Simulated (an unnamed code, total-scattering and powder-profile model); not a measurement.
## Cell from a noisy scan: Cd3Mo

Simulated profile: kinematic lines, pseudo-Voigt shape with a Gaussian part from the instrument and a Lorentzian part 0.9λ/(D cos θ) + 4ε tan θ from the sample; no absorption or asymmetry.

Set-up: X-rays of λ = 0.8266 Å; 2° to 40° in steps of 0.003°; instrument width H² = U tan²θ + V tan θ + W with U = 0.00189, V = -5.89e-05, W = 0.000193 deg²; strongest peak 10000 counts, Poisson noise, background 0.5 % of it at low angle. The phase is pure Cd3Mo. The structure is made up (other elements in a known structure type) and was relaxed with DFT (PBE) in that symmetry; it need not be stable. Peaks picked from the smoothed scan:

```tsv
2θ (°)	height	FWHM (°)
19.295	100.0	0.056
21.279	18.5	0.057
22.818	29.6	0.057
31.400	19.0	0.063
32.489	8.7	0.060
36.150	11.3	0.065
38.067	17.5	0.068
39.166	7.7	0.069
```

Picked widths are read at half the prominence, so those of peaks with close neighbours or at the end of the range are artefacts.

**Task.** Index the well-separated peaks and refine the cell.

On tetragonal axes (1/d² = (h² + k²)/a² + l²/c²) the peaks free of neighbours at other d are 19.295° = 112, 21.279° = 004, 22.818° = 200, 31.400° = 204, 32.489° = 220, 36.150° = 116, 38.067° = 312, 39.166° = 224. Least squares on the picked positions gives a = 4.1787 Å, c = 8.9541 Å, r.m.s. 0.0009° in 2θ.

The simulation used a = 4.1788 Å, c = 8.9540 Å in I4/mmm, with crystallites of 100 nm and microstrain 0.0002; 9 lines above 0.2 % of the strongest lie in the range and 8 maxima were picked. The fitted edges miss the true ones by up to 0.0002 Å.

All indices obey h+k+l=2n, so the lattice is body-centred (I). The space group sets no further condition on zones or rows. Absences alone leave I4, I-4, I4/m, I422, I4mm, I-4m2, I-42m and I4/mmm; intensities must choose among them. The listed lines don't settle it: they also obey conditions that the true group lacks (for one, 0kl: l=2n; hk0: k=2n; hhl: 2h+l=4n), since the lines that break them are weak, overlapped or out of range. Groups such as I4_1/acd, I4_1cd, I4_1/amd, I4_1md, I-42d, I4cm, I-4c2 and I4/mcm, each with conditions of its own, can't be excluded from this list.

Cost of the run (unnamed code, cell relaxation, PBE, Cd3Mo, 4 atoms, k-mesh 9×9×9, cutoff 420 eV): 19 s of wall time on 4 threads of Arm Neoverse V1, shared host.

[Logs are printed without paths, hosts, clocks, repeated set-up lines and the standing remarks that a program may print on its own settings, such as how far it seeks lower states.]

[A formula made up here can match a known compound.]
